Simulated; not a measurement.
# How well the gap of CuI (Marshite) can be computed

The study climbs from cheap functionals to G0W0 on CuI (Marshite) and then asks what each convergence step is worth.

Program: an electronic-structure code. Level of theory: density functionals, hybrids, G0W0, plane waves, PAW. Results are calculated unless marked as measured.

This is a report of a sequence of runs, with most program output left out.

The database entry behind the starting cell differs from later determinations by our own check (about 0.15 % long (mineral sample)), so it need not match the best structure at ambient conditions.

In doubt: one-shot GW on d or f shells is unsure (steps 10, 11, 12), so the values of those runs are not to be relied on.

### 1. The starting structure

The structure is cubic, space group F-43m (No. 216). Conventional cell: a = 6.063 Å, b = 6.063 Å, c = 6.063 Å, α = 90.00°, β = 90.00°, γ = 90.00°. Nearest to Cu lie 4 I at 2.63 Å. Nearest to I lie 4 Cu at 2.63 Å. Farther neighbours and most contacts between anions are not listed.

The cell and positions come from the Crystallography Open Database and are kept as given unless a step says otherwise. Spin-orbit coupling is left out unless a step names it. The default PAW set here is soft_2. Its files were made with PBE.

### 2. PBE bands

Levels along a band path, at the cheap level, show where the edges lie and whether the meshes to come will hold them.

This step: DFT, PBE, plane waves, PAW.

Input file input.yaml:

```yaml
crystal:
  lattice:
    - [0.0, 3.0315, 3.0315]
    - [3.0315, 0.0, 3.0315]
    - [3.0315, 3.0315, 0.0]
  atoms:
    - { symbol: Cu, position: [0.25, 0.25, 0.25] }
    - { symbol: I, position: [0.0, 0.0, 0.0] }
kpoints:
  mp_grid: { grid: [6, 6, 6] }
  band_path:
    path:
      - [[0.0, 0.0, 0.0], [-0.5, -0.5, 0.0], [-0.375, -0.375, 0.25]]
      - [[-0.375, 0.0, 0.375], [0.0, 0.0, 0.0], [0.0, 0.0, 0.5], [-0.5, -0.25, 0.25], [-0.5, -0.5, 0.0]]
    npoints: 10
hamiltonian:
  xc: pbe
scf:
  occupations: { method: fermi_dirac, width: 0.02 }
  n_extra_bands: 4
output:
  eigenvalues: true
  write_density: true
  write_potential: true
  elf: true
  volumetric_format: npy
```

Launch:

```sh
$ dft run input.yaml --threads 3 --pin off --max-ram 92160MiB --backend cuda --events-out ev --progress --plain --runs-dir out --devices 1 --max-vram 13GiB  # rebuilt from the run's record
```

Wall time 3.1 s (1 × NVIDIA H100 80GB HBM3 (shared by 6 runs) with 3 threads of AMD EPYC 7R13 (Zen 3), shared host); peak memory 0.91 GiB; 3.6 s of CPU time.

This step gave:

```yaml
filled_bands: 18
gap: 1.121 eV
valence_top_at: Γ
conduction_bottom_at: Γ
least_direct_gap: 1.121 eV
```

The gap is direct, at Γ.

Electronic bands along the path, in eV, zero at the top of the highest nominally filled band:

```tsv
point	band 15	band 16	band 17	band 18	band 19	band 20	band 21	band 22
Γ	-1.85	0.00	0.00	0.00	1.12	4.88	4.88	4.88
halfway	-1.80	-1.09	-0.88	-0.88	3.20	3.39	6.79	6.79
X	-1.79	-1.76	-1.49	-1.49	2.71	2.90	9.17	9.75
halfway	-1.80	-1.78	-1.48	-1.43	2.87	3.38	8.41	8.99
U	-1.82	-1.71	-1.51	-1.24	3.09	4.62	7.54	7.86
jump to K	-1.82	-1.71	-1.51	-1.24	3.09	4.62	7.54	7.86
halfway	-1.82	-1.33	-1.07	-0.39	3.09	4.99	5.57	5.64
Γ	-1.85	0.00	0.00	0.00	1.12	4.88	4.88	4.88
halfway	-1.86	-1.27	-0.37	-0.37	2.25	5.43	5.43	5.47
L	-1.82	-1.78	-0.71	-0.71	2.14	5.42	5.42	7.38
halfway	-1.84	-1.72	-1.30	-1.00	3.48	4.68	6.22	7.42
W	-1.90	-1.77	-1.60	-1.26	4.48	4.65	6.01	6.38
halfway	-1.87	-1.77	-1.55	-1.34	3.39	3.50	7.79	7.91
X	-1.79	-1.76	-1.49	-1.49	2.71	2.90	9.17	9.75
```

ELF in the ac plane of a cell with a along [110], b along [-110] and c along [001] of the cube at fractional y = 0.000, with atoms of Cu and I within 0.2 Å of it. It is the smooth field of the valence electrons, not physical close to the nuclei.

Values, 9 rows by 16 columns, each cell a mean:
```
0.36 0.60 0.51 0.18 0.16 0.39 0.64 0.42 0.36 0.60 0.51 0.18 0.16 0.39 0.64 0.42
0.65 0.54 0.21 0.33 0.42 0.19 0.44 0.64 0.65 0.54 0.21 0.33 0.42 0.19 0.44 0.64
0.29 0.20 0.18 0.44 0.56 0.21 0.18 0.27 0.29 0.20 0.18 0.44 0.56 0.21 0.18 0.27
0.03 0.09 0.15 0.17 0.17 0.16 0.11 0.04 0.03 0.09 0.15 0.17 0.17 0.16 0.11 0.04
0.01 0.02 0.07 0.10 0.11 0.08 0.04 0.01 0.01 0.02 0.07 0.10 0.11 0.08 0.04 0.01
0.04 0.03 0.02 0.03 0.03 0.02 0.02 0.04 0.04 0.03 0.02 0.03 0.03 0.02 0.02 0.04
0.43 0.29 0.09 0.01 0.01 0.05 0.22 0.40 0.43 0.29 0.09 0.01 0.01 0.05 0.22 0.40
0.62 0.64 0.45 0.09 0.04 0.33 0.62 0.63 0.62 0.64 0.45 0.09 0.04 0.33 0.62 0.63
0.33 0.56 0.63 0.22 0.14 0.53 0.62 0.35 0.33 0.56 0.63 0.22 0.14 0.53 0.62 0.35
```
Columns run along a (8.6 Å), rows up along c (6.1 Å), edges of the conventional cell, whose origin can differ from the input's. Atoms in or near the plane, at fractional coordinates: Cu at (0.75, 0.75), Cu at (0.25, 0.75), I at (0.50, 0.00), I at (0.00, 0.00).

Electrostatic potential energy in the ac plane of a cell with a along [110], b along [-110] and c along [001] of the cube at fractional y = 0.000, with atoms of Cu and I within 0.2 Å of it. With pseudopotentials it is smooth inside the atoms' cores, unlike the true potential.

Ten even steps from '0' (-39 eV) to '9' (12 eV), each cell a mean:
```
975799998659975799998659
656886678755656886678755
678851037876678851037876
999720005899999720005899
999830016999999830016999
999973258999999973258999
999998889999999998889999
999999999999999999999999
999999999999999999999999
999999999999999999999999
999999999999999999999999
999999999999999999999999
889999999998889999999998
567999999865567999999865
765899999757765899999757
985799998669985799998669
```
Columns run along a (8.6 Å; values clipped at the 3rd and 97th percentile), rows up along c (6.1 Å), edges of the conventional cell, whose origin can differ from the input's. Atoms in or near the plane, at fractional coordinates: Cu at (0.75, 0.75), Cu at (0.25, 0.75), I at (0.50, 0.00), I at (0.00, 0.00).

### 3. LDA

A second semilocal functional shows how much of the gap hangs on that choice alone.

This step: DFT, LDA, plane waves, PAW.

Input file input.yaml:

```yaml
crystal:
  lattice:
    - [0.0, 3.0315, 3.0315]
    - [3.0315, 0.0, 3.0315]
    - [3.0315, 3.0315, 0.0]
  atoms:
    - { symbol: Cu, position: [0.25, 0.25, 0.25] }
    - { symbol: I, position: [0.0, 0.0, 0.0] }
kpoints:
  mp_grid: { grid: [6, 6, 6] }
  band_path:
    path:
      - [0.0, 0.0, 0.0]
      - [-0.5, -0.5, 0.0]
      - [-0.375, -0.375, 0.25]
      - [-0.375, 0.0, 0.375]
      - [0.0, 0.0, 0.5]
      - [-0.5, -0.25, 0.25]
    npoints: 1
hamiltonian:
  xc: lda
scf:
  occupations: { method: fixed }
  n_extra_bands: 4
output:
  eigenvalues: true
```

Wall time 2.6 s (1 × NVIDIA H100 80GB HBM3 (shared by 6 runs) with 3 threads); peak memory 0.88 GiB; 2.7 s of CPU time.

This step gave:

```
gap                  : 0.9366 eV
valence top at       : Γ
conduction bottom at : Γ
least direct gap     : 0.9366 eV
```

The gap stands −0.18 eV against PBE.

### 4. PBE+SOC

Spin-orbit coupling can split or shift the edges; a non-collinear run measures by how much.

This step: DFT, PBE with spin-orbit coupling, plane waves, PAW.

Edit input.yaml of step 3 so:

```diff
@@ -20,6 +20,9 @@
 hamiltonian:
-  xc: lda
+  xc: pbe
 scf:
-  occupations: { method: fixed }
-  n_extra_bands: 4
+  occupations: { method: fermi_dirac, width: 0.02 }
+  n_extra_bands: 8
+magnetization:
+  noncollinear: true
+  spin_orbit: true
 output:
```

Wall time 3.8 s (1 × NVIDIA H100 80GB HBM3 (shared by 6 runs) with 3 threads); peak memory 1 GiB.

This step gave:

```yaml
gap: 0.9660 eV
valence_top_at: Γ
conduction_bottom_at: Γ
least_direct_gap: 0.9660 eV
```

The gap stands −0.15 eV against PBE.

### 5. r2SCAN

r2SCAN sits between gradient functionals and hybrids in what it does to gaps, at little more than semilocal cost.

This step: DFT, r2SCAN, plane waves, PAW.

Edit input.yaml of step 4 so:

```diff
@@ -20,9 +20,6 @@
 hamiltonian:
-  xc: pbe
+  xc: r2scan
 scf:
-  occupations: { method: fermi_dirac, width: 0.02 }
-  n_extra_bands: 8
-magnetization:
-  noncollinear: true
-  spin_orbit: true
+  occupations: { method: fixed }
+  n_extra_bands: 4
 output:
```

Wall time 4 s (1 × NVIDIA H100 80GB HBM3 (shared by 6 runs) with 3 threads); peak memory 1 GiB.

Numbers from this step:

| Property | Result |
| --- | --- |
| gap | 1.610 eV |
| valence top at | Γ |
| conduction bottom at | Γ |
| least direct gap | 1.610 eV |

The gap stands +0.49 eV against PBE.

### 6. HSE06

HSE06 mixes in a quarter of exact exchange at short range. Exchange couples all pairs of k points, which makes a full band path dear, so levels are read on the mesh and at chosen points.

This step: DFT, HSE06, plane waves, PAW.

Edit input.yaml of step 5 so:

```diff
@@ -9,3 +9,3 @@
 kpoints:
-  mp_grid: { grid: [6, 6, 6] }
+  mp_grid: { grid: [4, 4, 4] }
   band_path:
@@ -20,3 +20,3 @@
 hamiltonian:
-  xc: r2scan
+  xc: hse06
 scf:
@@ -26 +26,5 @@
   eigenvalues: true
+  write_density: true
+  write_potential: true
+  elf: true
+  volumetric_format: npy
```

The job ended after 7.1 s (1 × NVIDIA H100 80GB HBM3 (shared by 6 runs) with 3 threads; peak memory 1.1 GiB; 11 s of CPU time).

Numbers from this step:

```yaml
gap: 2.644 eV
valence_top_at: Γ
conduction_bottom_at: Γ
least_direct_gap: 2.644 eV
```

The gap stands +1.52 eV against PBE.

### 7. PBE0

PBE0 differs from HSE06 by long-range exchange, so the pair shows what that tail is worth.

This step: DFT, PBE0, plane waves, PAW.

Edit input.yaml of step 6 so:

```diff
@@ -20,3 +20,3 @@
 hamiltonian:
-  xc: hse06
+  xc: pbe0
 scf:
@@ -26,5 +26 @@
   eigenvalues: true
-  write_density: true
-  write_potential: true
-  elf: true
-  volumetric_format: npy
```

Elapsed: 6.9 s, on 1 × NVIDIA H100 80GB HBM3 (shared by 6 runs) with 3 threads; peak memory 1.1 GiB; 12 s of CPU time.

Numbers from this step:

| Quantity | Value |
| --- | --- |
| gap | 3.328 eV |
| valence top at | Γ |
| conduction bottom at | Γ |
| least direct gap | 3.328 eV |

The gap stands +2.21 eV against PBE.

### 8. DDH-PBE0

Here the share of exact exchange is set once to one over ε∞ of the semilocal ground state, the screening that GW applies at long range.

This step: DFT, dielectric-dependent PBE0 (fraction 1/eps_inf of PBE), plane waves, PAW.

Edit input.yaml of step 7 so:

```diff
@@ -8,2 +8,3 @@
     - { symbol: I, position: [0.0, 0.0, 0.0] }
+  host: atoms
 kpoints:
@@ -20,3 +21,6 @@
 hamiltonian:
-  xc: pbe0
+  xc:
+    exchange: pbe
+    correlation: pbe
+    exx: { coeff: inverse_dielectric }
 scf:
```

Elapsed: 12 s, on 1 × NVIDIA H100 80GB HBM3 (shared by 6 runs) with 3 threads; peak memory 1.2 GiB.

Numbers from this step:

| Quantity | Value |
| --- | --- |
| gap | 2.500 eV |
| valence top at | Γ |
| conduction bottom at | Γ |
| least direct gap | 2.500 eV |
| exact-exchange fraction | 0.1567 |

The gap stands +1.38 eV against PBE; the share of exchange is 0.157, one over an ε∞ of 6.4.

### 9. Dielectric tensor

The response to a uniform field gives ε∞, a yardstick for the screening that GW builds on its mesh.

This step: dielectric response by perturbation theory, PBE, plane waves, PAW.

Input file input.yaml:

```yaml
crystal:
  lattice:
    - [0.0, 3.0315, 3.0315]
    - [3.0315, 0.0, 3.0315]
    - [3.0315, 3.0315, 0.0]
  atoms:
    - { symbol: Cu, position: [0.25, 0.25, 0.25] }
    - { symbol: I, position: [0.0, 0.0, 0.0] }
kpoints:
  mp_grid: { grid: [6, 6, 6] }
hamiltonian:
  xc: pbe
scf:
  occupations: { method: fixed }
dielectric: {}
```

It took 18 s on 1 × NVIDIA H100 80GB HBM3 (shared by 6 runs) with 3 threads; peak memory 1.2 GiB.

This step gave:

```
stated error of ε∞ : 0.018
```

One over ε∞ averages 0.16, under the quarter of exact exchange in PBE0, which by this rule of thumb may open the gap too far.

High-frequency dielectric tensor:

```
6.38 0.00 0.00
0.00 6.38 0.00
0.00 0.00 6.38
```

### 10. G0W0, 4×4×4 mesh, 58 empty bands, screening to 60 eV

G0W0 replaces the xc potential by the self-energy, built once from these orbitals. Only a window of levels is corrected, while the sums run over the empty bands that the input names.

This step: G0W0 on PBE, plane waves, PAW.

input.yaml, the sections that differ from step 9:

```yaml
kpoints:
  mp_grid: { grid: [4, 4, 4] }
gw:
  n_empty_bands: 58
  ecut_chi: 60
  qp_bands: [v2, c2]
  qp_kpoints: band_edges
  screening: { model: contour_deformation }
# crystal, hamiltonian, scf: as in step 9
# dielectric: removed
```

Wall time 5.2 s (1 × NVIDIA H100 80GB HBM3 (shared by 6 runs) with 3 threads); peak memory 1 GiB; 6.4 s of CPU time.

Numbers from this step:

* bands summed: 76
* RPA ε∞ on this mesh (eigenvalues): 9.427, 9.427, 9.427
* plane waves in the screening matrix: 59
* G0W0 gap on the mesh: 2.312 eV
* k of the valence top: 0, 0, 0
* k of the conduction bottom: 0, 0, 0
* starting gap on the mesh: 1.118 eV
* least direct G0W0 gap on the computed points: 2.312 eV

The gap on the mesh goes from 1.12 eV to 2.31 eV, a correction of +1.19 eV. Between the two edge states, bare exchange in place of the xc potential would open the gap by 10.53 eV, and correlation takes back 9.33 eV.

### 11. G0W0, 4×4×4 mesh, 166 empty bands, screening to 120 eV

Another rung: the empty bands reach about as high as the screening cutoff, so the two stay in balance.

Edit input.yaml of step 10 so:

```diff
@@ -15,4 +15,4 @@
 gw:
-  n_empty_bands: 58
-  ecut_chi: 60
+  n_empty_bands: 166
+  ecut_chi: 120
   qp_bands: [v2, c2]
```

It took 6.3 s on 1 × NVIDIA H100 80GB HBM3 (shared by 6 runs) with 3 threads; peak memory 1.1 GiB; 7.4 s of CPU time.

Numbers from this step:

| Item | Value |
| --- | --- |
| bands summed | 184 |
| RPA ε∞ on this mesh (eigenvalues) | 9.418, 9.418, 9.418 |
| plane waves in the screening matrix | 169 |
| G0W0 gap on the mesh | 1.949 eV |
| k of the valence top | 0, 0, 0 |
| k of the conduction bottom | 0, 0, 0 |
| starting gap on the mesh | 1.118 eV |
| least direct G0W0 gap on the computed points | 1.949 eV |

Against the run with 4×4×4 mesh, 58 empty bands, screening to 60 eV, the gap moves by −0.36 eV.

### 12. G0W0, 4×4×4 mesh, 357 empty bands, screening to 200 eV

Edit input.yaml of step 11 so:

```diff
@@ -15,4 +15,4 @@
 gw:
-  n_empty_bands: 166
-  ecut_chi: 120
+  n_empty_bands: 357
+  ecut_chi: 200.0
   qp_bands: [v2, c2]
```

Wall time 9 s (1 × NVIDIA H100 80GB HBM3 (shared by 6 runs) with 3 threads); peak memory 1.3 GiB.

Numbers from this step:

```yaml
bands_summed: 375
rpa_eps_infinity_on_this_mesh_eigenvalues: 9.400, 9.400, 9.400
plane_waves_in_the_screening_matrix: 339
q_points_in_the_mesh: 64
g0w0_gap_on_the_mesh: 1.872 eV
k_of_the_valence_top: 0, 0, 0
k_of_the_conduction_bottom: 0, 0, 0
starting_gap_on_the_mesh: 1.118 eV
z_at_the_valence_top: 0.7006
z_at_the_conduction_bottom: 0.7727
least_direct_g0w0_gap_on_the_computed_points: 1.872 eV
```

Against the run with 4×4×4 mesh, 166 empty bands, screening to 120 eV, the gap moves by −0.08 eV.

Limits: finite bands, cutoff and mesh; d shell near the gap, gap tends to lie low; no spin-orbit coupling. v1 is the top filled band, c1 the lowest empty one. The levels before and after the correction (eV, zero at the valence-band top of each column):

```tsv
	conduction bottom	valence top
Kohn-Sham	1.12	0.00
G0W0	1.87	0.00
```

```tsv
	level	occupation	energy (eV)
Kohn-Sham	Γ v2-v1	2	0.000
Kohn-Sham	Γ c1	0	1.118
Kohn-Sham	Γ c2	0	4.869
G0W0	Γ v2-v1	2	0.000
G0W0	Γ c1	0	1.872
G0W0	Γ c2	0	5.656
```

How the two edges are built up, in eV (the quasiparticle level is the starting level plus Σx plus Σc less Vxc):

```tsv
run	edge	start	Σx	Σc	Vxc	Z	QP
76 bands	valence top	8.17	-35.92	5.45	-29.83	0.71	7.53
76 bands	conduction bottom	9.29	-8.06	-3.89	-12.50	0.77	9.84
184 bands	valence top	8.17	-35.92	5.53	-29.83	0.70	7.61
184 bands	conduction bottom	9.29	-8.06	-4.17	-12.50	0.77	9.56
375 bands	valence top	8.17	-35.92	5.46	-29.83	0.70	7.54
375 bands	conduction bottom	9.29	-8.06	-4.31	-12.50	0.77	9.42
```

(Continued in part 2 of 2.)

[Paths, hosts, dates, memory and timing lines, banners, echoed tables and standing remarks are left out of the program output.]

[Logs are printed without paths, hosts, clocks, repeated set-up lines and the standing remarks that a program may print on its own settings, such as how far it seeks lower states.]

[Runs of the session that timed out or met a known fault of the program may be left out.]

[Cells called generated may have been cut or substituted from an entry of the Crystallography Open Database or the Materials Project.]

[Hosts, paths, dates, database ids (printed as entryN), source tags and the programs' standing remarks are cut or masked in the printed files.]
